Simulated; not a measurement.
# Sensitivity of the G0W0 gap of SiO (puckered monolayer (GeS type))

A base run on SiO (puckered monolayer (GeS type)), then changed inputs.

Program: an electronic-structure code. Level of theory: G0W0 on PBE, plane waves, PAW; PAW set soft_1. Results are calculated unless marked as measured.

In doubt: GW ran without a cut-off Coulomb interaction for the vacuum (step 4), so the values of those runs are not to be relied on.

## (1) Starting point

The cell holds 4 atoms: 2 Si and 2 O. Its edges and angles: a = 4.509 Å, b = 2.686 Å, c = 27.400 Å, α = 90.0°, β = 90.0°, γ = 90.0°. Vacuum lies along c.

The structure was relaxed with PBE. The runs that relaxed it are not among those shown. The Coulomb interaction is cut off across the vacuum.

## (2) The base run: 2×4×1 mesh, 299 empty bands, screening to 54 eV, PAW set soft_1 files

G0W0 replaces the xc potential by the self-energy, built once from these orbitals. Only a window of levels is corrected, while the sums run over the empty bands that the input names. This step takes PAW set soft_1 files.

Contents of input.yaml:

```yaml
crystal:
  lattice:
    - [4.5089660309, 0.0, 0.0]
    - [0.0, 2.6859207781, 0.0]
    - [0.0, 0.0, 27.4]
  atoms:
    - { symbol: Si, position: [0.1910117887, 0.0, 0.5381102152] }
    - { symbol: O, position: [0.4089882113, 0.5, 0.510104564] }
    - { symbol: Si, position: [0.6910117887, 0.5, 0.4618897848] }
    - { symbol: O, position: [-0.0910117887, 0.0, 0.489895436] }
  periodic: [true, true, false]
kpoints:
  mp_grid: { grid: [2, 4, 1] }
hamiltonian:
  xc: pbe
  pseudopotentials: { kind: paw, paw: { folder: soft_1 } }
scf:
  occupations: { method: fixed }
gw:
  n_empty_bands: 299
  ecut_chi: 54.0
  qp_bands: [v2, c2]
  qp_kpoints: band_edges
  screening: { model: contour_deformation }
```

On the command line:

```sh
> dft run input.yaml --threads 4 --pin off --max-ram 17510MiB --backend cpu --events-out ev --progress --plain --runs-dir out
```

Numbers of over 12 decimals in the logs are rounded to 6 here.

The program printed:

```text
Engine: dft, aarch64-unknown-linux-gnu
Pseudopotentials: kind: paw
Pseudopotential: Si, paw, valence charge 4, recommended cutoff 420 eV (normal), soft_1/Si.paw
Pseudopotential: O, paw, valence charge 6, recommended cutoff 420 eV (normal), soft_1/O.paw
Functional definition: PBE
  parameter kappa = 0.804
  parameter beta = 0.066725
  exchange = pbe_x(kappa = kappa, mu = beta*pi^2/3)
  correlation = pbe_c(beta = beta)
Crystal: 4 atoms, lattice volume = 331.834 Å³
Basis set: ecut = 420 eV, 6533 PW (Γ)
Bands: 14, of which v1, the nominal top of the filled ones, is band 10 counted from 1 (9 counted from 0)
Symmetry: 4 space group operations
Space group: Pmn21 (ITA 31), of the structure as read, at distance tolerance 6.9e-5 Å
k-points: 6 of 8
Non-local potential: Si, projectors of the file, l = 0: 2, l = 1: 2, l = 2: 1
Non-local potential: O, projectors of the file, l = 0: 2, l = 1: 2, l = 2: 1
PAW form: soft (Blöchl's): semilocal exchange-correlation on the pseudo side does not see the compensation charge
PAW one-centre angular grid: Si, 110 points (default); XC on 64 Gauss nodes
PAW one-centre angular grid: O, 110 points (default); XC on 64 Gauss nodes
Initial density: superposition of atomic densities (neutral atoms: chi_scale 0, normalization atom)
Initial wavefunctions: pseudopotential atomic-orbital guess
Functional: x = pbe(κ = 0.804, μ = 0.219515), c = pbe(β = 0.066725)
SCF iter   1: F=—  HF=-2409.085824 eV  |F-HF|=—  |Δ(HF+E_count)|=         —  Δρ=5.33e-2  dr2=8.81e0  ethr=3.10e-3  ⟨swp⟩=7.2  Hψ=599  notcnv=0  defer=12
preconditioner: auto → Resta (q_TF=auto, 1.708 Å⁻¹)  ε∞=1.5  [insulator: Δε(μ)=1.419 eV  Ē_g=11.118 eV  n_scr=32 (ndim 8)  ℏωp=8.2 eV  f_vac=0.754  ε∞_Penn≈1.5  vacuum switching on, ρ_ref=9.0e-3 e/Å³]
SCF iter   2: F=—  HF=-2407.162736 eV  |F-HF|=—  |Δ(HF+E_count)|=    1.92e0  Δρ=3.01e-2  dr2=1.88e0  ethr=3.10e-3  ⟨swp⟩=5.2  Hψ=329  notcnv=0  defer=12
SCF iter   3: F=—  HF=-2406.727304 eV  |F-HF|=—  |Δ(HF+E_count)|=   4.35e-1  Δρ=8.16e-3  dr2=1.44e-1  ethr=3.10e-3  ⟨swp⟩=3.7  Hψ=248  notcnv=0  defer=11
SCF iter   4: F=—  HF=-2406.715690 eV  |F-HF|=—  |Δ(HF+E_count)|=   1.16e-2  Δρ=1.32e-3  dr2=5.56e-3  ethr=7.20e-4  ⟨swp⟩=3.2  Hψ=190  notcnv=0  defer=12
SCF iter   5: F=—  HF=-2406.715279 eV  |F-HF|=—  |Δ(HF+E_count)|=   4.11e-4  Δρ=2.46e-4  dr2=1.37e-4  ethr=2.78e-5  ⟨swp⟩=3.8  Hψ=202  notcnv=0  defer=12
SCF iter   6: F=—  HF=-2406.715346 eV  |F-HF|=—  |Δ(HF+E_count)|=   6.71e-5  Δρ=5.03e-5  dr2=6.62e-6  ethr=6.86e-7  ⟨swp⟩=3.5  Hψ=202  notcnv=0  defer=12
SCF iter   7: F=—  HF=-2406.715352 eV  |F-HF|=—  |Δ(HF+E_count)|=   6.72e-6  Δρ=1.03e-5  dr2=4.07e-7  ethr=3.31e-8  ⟨swp⟩=2.5  Hψ=146  notcnv=0  defer=12
[...]
k-point 0: bands = [... 6 lower, -9.9624, -9.6979, -8.7169, -6.5739, -2.7548, -1.7745 (-1.7746°), -0.4282, -0.3611]
  k-point 1: bands = [... 6 lower, -11.3334, -9.3245, -8.0231, -6.0945, -2.0203, -1.1462, 0.1576, 0.3205]
  k-point 2: bands = [... 6 lower, -9.9089, -9.9089, -5.4724, -5.4724, -4.0339, -4.0339, 1.1550, 1.1550]
  k-point 5: bands = [... 6 lower, -9.6930, -9.6930, -5.8528, -5.8528, -3.4463, -3.4463, -0.3298, -0.3298]
  ° read free of the cell's end (the report's vacuum.weakly_bound_levels)
--- G₀W₀: contour deformation, 6 samples at zero and on the imaginary axis and 1 off it, 8 q-points, 299 empty bands' worth ---
  eigenvalues of the whole cell's RPA ε∞ on this k-mesh (on a slab, of 1 + 4πα/V) = 1.1490, 2.3407, 6.5344; static W/v taken at q = 0 is 0.473518
  bands read: the sum over 309 bands ends inside a degenerate multiplet in 4 slots, whose members it reads at an even weight; the widest, k=2: bands 309 to 310 (counted from 1) at 1/2 each
  gw.qp_kpoints: band_edges: 4 of 6 stored k-points solved, in 1 pass; an edge of the gap read off the rows below is read off those points alone
    valence top: of the k-points left out ik 1 came nearest to being solved in a further pass, in band 10 (counted from 1, as in the quasiparticle table): it holds the edge there only if its correction is more favourable than any solved in that band by at least 0.446 eV; those differ by 0.176 eV
    conduction bottom: of the k-points left out ik 1 came nearest to being solved in a further pass, in band 11 (counted from 1, as in the quasiparticle table): it holds the edge there only if its correction is more favourable than any solved in that band by at least 1.860 eV; those differ by 0.153 eV
  `?` marks the rows in doubt; gw_qp.tsv's column doubts and the gw_qp event give each row's grounds
    ik  band        ε_KS         Σx   Σc(E_QP)       V_xc       Z   E_QP_lin       E_QP  E_QP is
     0     9     -8.7169   -23.9697     4.9279   -18.7167  0.6053    -9.0518    -9.0420  root
     0    10     -6.5739   -17.7793     2.9514   -14.5267  0.6323    -6.8831    -6.8751  root
     0    11     -2.7548    -6.4446    -4.3206   -11.2948  0.6559    -2.1978    -2.2253  root
     0    12     -1.7745    -5.9374    -3.3521    -9.6681  0.6876    -1.3809    -1.3959  root
     2     9     -5.4724   -15.7651     1.7874   -13.6725  0.6375    -5.7855    -5.7776  root
     2    10     -5.4724   -15.7651     1.7874   -13.6725  0.6375    -5.7855    -5.7776  root
     2    11     -4.0339    -8.6407    -3.4689   -12.6435  0.6513    -3.4734    -3.5000  root
     2    12     -4.0339    -8.6407    -3.4689   -12.6435  0.6513    -3.4734    -3.5000  root
     3     9     -7.8966   -17.5388     3.2655   -14.0089  0.5647    -8.1651    -8.1609  root ?
     3    10     -7.8966   -17.5388     3.2655   -14.0089  0.5647    -8.1651    -8.1609  root ?
     3    11     -2.6750    -6.4678    -3.5569   -10.4463  0.6652    -2.2368    -2.2535  root
     3    12     -2.6750    -6.4678    -3.5569   -10.4463  0.6652    -2.2368    -2.2535  root
     5     9     -5.8528   -15.6404     1.4359   -14.0755  0.6321    -5.9832    -5.9818  root
     5    10     -5.8528   -15.6404     1.4359   -14.0755  0.6321    -5.9832    -5.9818  root
     5    11     -3.4463    -9.5642    -3.0491   -12.9937  0.6371    -3.0511    -3.0659  root
     5    12     -3.4463    -9.5642    -3.0491   -12.9937  0.6371    -3.0511    -3.0659  root
[key lines of the parts left out:]
SCF converged after 8 iterations
Free energy (F): -2406.715352 eV
Fermi energy:    -5.472408 eV
```

It took 45 s on 4 threads of Arm Neoverse V1, shared host; peak memory 2.5 GiB; 2.9 min of CPU time.

The column dr2 measures how far the density is from self-consistency, as an energy; F and HF (Harris–Foulkes) agree once it is small.

This step gave:

```yaml
bands_summed: 309
plane_waves_in_the_screening_matrix: 319
q_points_in_the_mesh: 8
g0w0_gap_on_the_mesh: 2.278 eV
k_of_the_valence_top: 0, -0.5, 0
k_of_the_conduction_bottom: 0, -0.5, 0
starting_gap_on_the_mesh: 1.439 eV
z_at_the_valence_top: 0.6375
z_at_the_conduction_bottom: 0.6513
least_direct_g0w0_gap_on_the_computed_points: 2.278 eV
```

The gap on the mesh goes from 1.44 eV to 2.28 eV, a correction of +0.84 eV. Between the two edge states, bare exchange in place of the xc potential would open the gap by 6.10 eV, and correlation takes back 5.26 eV.

## (3) Variant: taller cell

The cell differs from the one that the last finished run ended in (c 27.400 → 39.400 Å).

input.yaml, the sections that differ from step 2:

```yaml
crystal:
  lattice:
    - [4.5089660309, 0.0, 0.0]
    - [0.0, 2.6859207781, 0.0]
    - [0.0, 0.0, 39.4]
  atoms:
    - { symbol: Si, position: [0.1910117887, 0.0, 0.5265030431] }
    - { symbol: O, position: [0.4089882113, 0.5, 0.5070270318] }
    - { symbol: Si, position: [0.6910117887, 0.5, 0.4734969569] }
    - { symbol: O, position: [-0.0910117887, 0.0, 0.4929729682] }
  periodic: [true, true, false]
gw:
  n_empty_bands: 429
  ecut_chi: 54.0
  qp_bands: [v2, c2]
  qp_kpoints: band_edges
  screening: { model: contour_deformation }
# kpoints, hamiltonian, scf: as in step 2
```

The program printed:

```text
[...]
Crystal: 4 atoms, lattice volume = 477.163 Å³
Basis set: ecut = 420 eV, 9429 PW (Γ)
Bands: 14, of which v1, the nominal top of the filled ones, is band 10 counted from 1 (9 counted from 0)
[... 1 set-up line as in the run before ...]
[...]
k-points: 6 of 8
[...]
SCF iter   1: F=—  HF=-2409.085309 eV  |F-HF|=—  |Δ(HF+E_count)|=         —  Δρ=4.45e-2  dr2=8.82e0  ethr=3.10e-3  ⟨swp⟩=7.2  Hψ=599  notcnv=0  defer=12
[...]
SCF iter   8: F=-2406.715344 eV  HF=-2406.715344 eV  |F-HF|=5.90e-10  |Δ(HF+E_count)|=   2.19e-8  Δρ=9.02e-7  dr2=3.57e-9  ethr=5.00e-10  ⟨swp⟩=13.5  Hψ=600  notcnv=0
SCF 1 converged in 8 iterations: F = -2406.715344 eV  dr2 = 3.57e-9
[...]
NSCF: frozen V_eff on 6 k-points
G₀W₀ screening: q 1/6
[... further progress lines ...]
SCF converged after 8 iterations
Free energy (F): -2406.715344 eV
[...]
Internal energy: -2406.715344 eV  (E = F + TS)
E sigma→0 (E₀):  -2406.715344 eV
Fermi energy:    -5.472424 eV
[...]
--- Band table (eV; the first three rows and the last of 6) ---
  k-point 0: bands = [... 6 lower, -9.9624, -9.6980, -8.7170, -6.5739, -2.7548, -1.7744 (-1.7744°), -0.4348, -0.3611]
  k-point 1: bands = [... 6 lower, -11.3335, -9.3246, -8.0232, -6.0945, -2.0203, -1.1462, 0.1577, 0.3205]
  k-point 2: bands = [... 6 lower, -9.9090, -9.9090, -5.4724, -5.4724, -4.0339, -4.0339, 1.1550, 1.1550]
  k-point 5: bands = [... 6 lower, -9.6931, -9.6931, -5.8528, -5.8528, -3.4463, -3.4463, -0.3298, -0.3298]
  ° read free of the cell's end (the report's vacuum.weakly_bound_levels)
[...]
0     9     -8.7170   -23.9696     4.9269   -18.7166  0.6053    -9.0529    -9.0431  root
     0    10     -6.5739   -17.7793     2.9510   -14.5267  0.6322    -6.8835    -6.8756  root
     0    11     -2.7548    -6.4446    -4.3215   -11.2949  0.6559    -2.1988    -2.2261  root
     0    12     -1.7744    -5.9381    -3.3530    -9.6690  0.6875    -1.3817    -1.3966  root
     2     9     -5.4724   -15.7651     1.7859   -13.6725  0.6375    -5.7871    -5.7791  root
     2    10     -5.4724   -15.7651     1.7859   -13.6725  0.6375    -5.7871    -5.7791  root
     2    11     -4.0339    -8.6407    -3.4696   -12.6435  0.6512    -3.4742    -3.5008  root
     2    12     -4.0339    -8.6407    -3.4696   -12.6435  0.6512    -3.4742    -3.5008  root
     3     9     -7.8966   -17.5388     3.2646   -14.0089  0.5647    -8.1661    -8.1618  root ?
     3    10     -7.8966   -17.5388     3.2646   -14.0089  0.5647    -8.1661    -8.1618  root ?
     3    11     -2.6750    -6.4680    -3.5574   -10.4465  0.6651    -2.2372    -2.2539  root
     3    12     -2.6750    -6.4680    -3.5574   -10.4465  0.6651    -2.2372    -2.2539  root
     5     9     -5.8528   -15.6404     1.4347   -14.0754  0.6320    -5.9845    -5.9831  root
     5    10     -5.8528   -15.6404     1.4347   -14.0754  0.6320    -5.9845    -5.9831  root
     5    11     -3.4463    -9.5642    -3.0502   -12.9937  0.6370    -3.0523    -3.0669  root
     5    12     -3.4463    -9.5642    -3.0502   -12.9937  0.6370    -3.0523    -3.0669  root
```

Run time: 1.9 min. Hardware: 4 threads; peak memory 4.5 GiB; 7.2 min of CPU time.

The G0W0 gap on the mesh is 2.278 eV.

Against the base:

```csv
setting,base,variant
empty bands,299,429
cell height (Å),27.4,39.4
```

```csv
quantity,variant,base
starting gap on the mesh,1.439,1.439
G0W0 gap on the mesh,2.278,2.278
least direct G0W0 gap on the computed points,2.278,2.278
Z at the valence top,0.637,0.637
Z at the conduction bottom,0.651,0.651
```

## (4) Variant: repeated sheets, Coulomb interaction not cut

The cell differs from the one that the last finished run ended in (c 39.400 → 18.100 Å).

input.yaml, the sections that differ from step 3:

```yaml
crystal:
  lattice:
    - [4.5089660309, 0.0, 0.0]
    - [0.0, 2.6859207781, 0.0]
    - [0.0, 0.0, 18.1]
  atoms:
    - { symbol: Si, position: [0.1910117887, 0.0, 0.557691707] }
    - { symbol: O, position: [0.4089882113, 0.5, 0.5152964118] }
    - { symbol: Si, position: [0.6910117887, 0.5, 0.442308293] }
    - { symbol: O, position: [-0.0910117887, 0.0, 0.4847035882] }
  periodic: [true, true, true]
gw:
  n_empty_bands: 197
  ecut_chi: 54.0
  qp_bands: [v2, c2]
  qp_kpoints: band_edges
  screening: { model: contour_deformation }
# kpoints, hamiltonian, scf: as in step 3
```

The program printed:

```text
[...]
Crystal: 4 atoms, lattice volume = 219.204 Å³
Basis set: ecut = 420 eV, 4343 PW (Γ)
Bands: 14, of which v1, the nominal top of the filled ones, is band 10 counted from 1 (9 counted from 0)
[... 1 set-up line as in the run before ...]
[...]
k-points: 6 of 8
[...]
SCF iter   1: F=—  HF=-2409.086170 eV  |F-HF|=—  |Δ(HF+E_count)|=         —  Δρ=6.56e-2  dr2=8.81e0  ethr=3.10e-3  ⟨swp⟩=5.3  Hψ=516  notcnv=0  defer=12
[...]
SCF iter   8: F=-2406.715483 eV  HF=-2406.715483 eV  |F-HF|=5.55e-11  |Δ(HF+E_count)|=   8.53e-8  Δρ=1.50e-6  dr2=3.75e-9  ethr=5.00e-10  ⟨swp⟩=9.0  Hψ=465  notcnv=0
SCF 1 converged in 8 iterations: F = -2406.715483 eV  dr2 = 3.75e-9
[...]
G₀W₀ screening: q 1/6
[... further progress lines ...]
SCF converged after 8 iterations
Free energy (F): -2406.715483 eV
[...]
Internal energy: -2406.715483 eV  (E = F + TS)
E sigma→0 (E₀):  -2406.715483 eV
Fermi energy:    -2.433129 eV
[...]
--- Band table (eV; the first three rows and the last of 6) ---
  k-point 0: bands = [... 6 lower, -6.9231, -6.6587, -5.6777, -3.5346, 0.2844, 1.2634, 2.6546, 2.6781]
  k-point 1: bands = [... 6 lower, -8.2941, -6.2852, -4.9839, -3.0552, 1.0190, 1.8931, 3.1908, 3.3598]
  k-point 2: bands = [... 6 lower, -6.8696, -6.8696, -2.4331, -2.4331, -0.9946, -0.9946, 4.1943, 4.1943]
  k-point 5: bands = [... 6 lower, -6.6537, -6.6537, -2.8135, -2.8135, -0.4070, -0.4070, 2.7094, 2.7094]
[...]
0     9     -5.6777   -23.9945     4.9904   -18.7167  0.6069    -5.9722    -5.9651  root
     0    10     -3.5346   -17.8996     3.0597   -14.5267  0.6337    -3.8561    -3.8478  root
     0    11      0.2844    -6.4169    -4.3642   -11.2949  0.6577     0.8224     0.7982  root
     0    12      1.2634    -5.8307    -3.4222    -9.6395  0.6888     1.6650     1.6500  root
     2     9     -2.4331   -15.8239     1.8664   -13.6725  0.6392    -2.7246    -2.7182  root
     2    10     -2.4331   -15.8239     1.8664   -13.6725  0.6392    -2.7246    -2.7182  root
     2    11     -0.9946    -8.6191    -3.5092   -12.6434  0.6531    -0.4564    -0.4794  root
     2    12     -0.9946    -8.6191    -3.5092   -12.6434  0.6531    -0.4564    -0.4794  root
     3     9     -4.8573   -17.6179     3.3533   -14.0089  0.5662    -5.1167    -5.1129  root ?
     3    10     -4.8573   -17.6179     3.3533   -14.0089  0.5662    -5.1167    -5.1129  root ?
     3    11      0.3641    -6.4205    -3.6131   -10.4458  0.6668     0.7914     0.7764  root
     3    12      0.3641    -6.4205    -3.6131   -10.4458  0.6668     0.7914     0.7764  root
     5     9     -2.8135   -15.7950     1.5604   -14.0754  0.6337    -2.9747    -2.9727  root
     5    10     -2.8135   -15.7950     1.5604   -14.0754  0.6337    -2.9747    -2.9727  root
     5    11     -0.4070    -9.4165    -3.1518   -12.9937  0.6387     0.0364     0.0184  root
     5    12     -0.4070    -9.4165    -3.1518   -12.9937  0.6387     0.0364     0.0184  root
```

The job ended after 13 s (4 threads; peak memory 1.3 GiB; 51 s of CPU time).

Against the base:

```csv
setting,base,variant
empty bands,299,197
cell height (Å),27.4,18.1
Coulomb cut-off,across the vacuum,none
```

```csv
quantity,variant,base
starting gap on the mesh,1.439,1.439
G0W0 gap on the mesh,2.239,2.278
least direct G0W0 gap on the computed points,2.239,2.278
Z at the valence top,0.639,0.637
Z at the conduction bottom,0.653,0.651
```

## (5) Outcome

```json
{
 "base": "2.28 eV, 45 s",
 "taller cell": "2.28 eV, 1.9 min",
 "repeated sheets, Coulomb interaction not cut": "2.24 eV, 13 s"
}
```

Taller cell: the gap moves by +0.001 eV and the time by a factor of 2.5. The variant differs from the base in empty bands and cell height together, so the change can't be laid to one of them. Repeated sheets, Coulomb interaction not cut: the gap moves by −0.04 eV and the time by a factor of 0.29; such settings are too crude to quote. The variant differs from the base in empty bands, cell height and Coulomb cut-off together, so the change can't be laid to one of them. All runs here use a coarse mesh and modest cutoffs; they test settings and are not final values. Mesh or cutoff lie under what a gap needs, so these runs test behaviour and cost; their gaps are not to be quoted. The mesh in the plane is coarse for a sheet; gap and any exciton binding can still move on denser ones.

[Paths, hosts, dates, memory and timing lines, banners, echoed tables and standing remarks are left out of the program output.]

[Logs are printed without paths, hosts, clocks, repeated set-up lines and the standing remarks that a program may print on its own settings, such as how far it seeks lower states.]

[Runs of the session that timed out or met a known fault of the program may be left out.]

[Cells called generated may have been cut or substituted from an entry of the Crystallography Open Database or the Materials Project.]

[Hosts, paths, dates, database ids (printed as entryN), source tags and the programs' standing remarks are cut or masked in the printed files.]
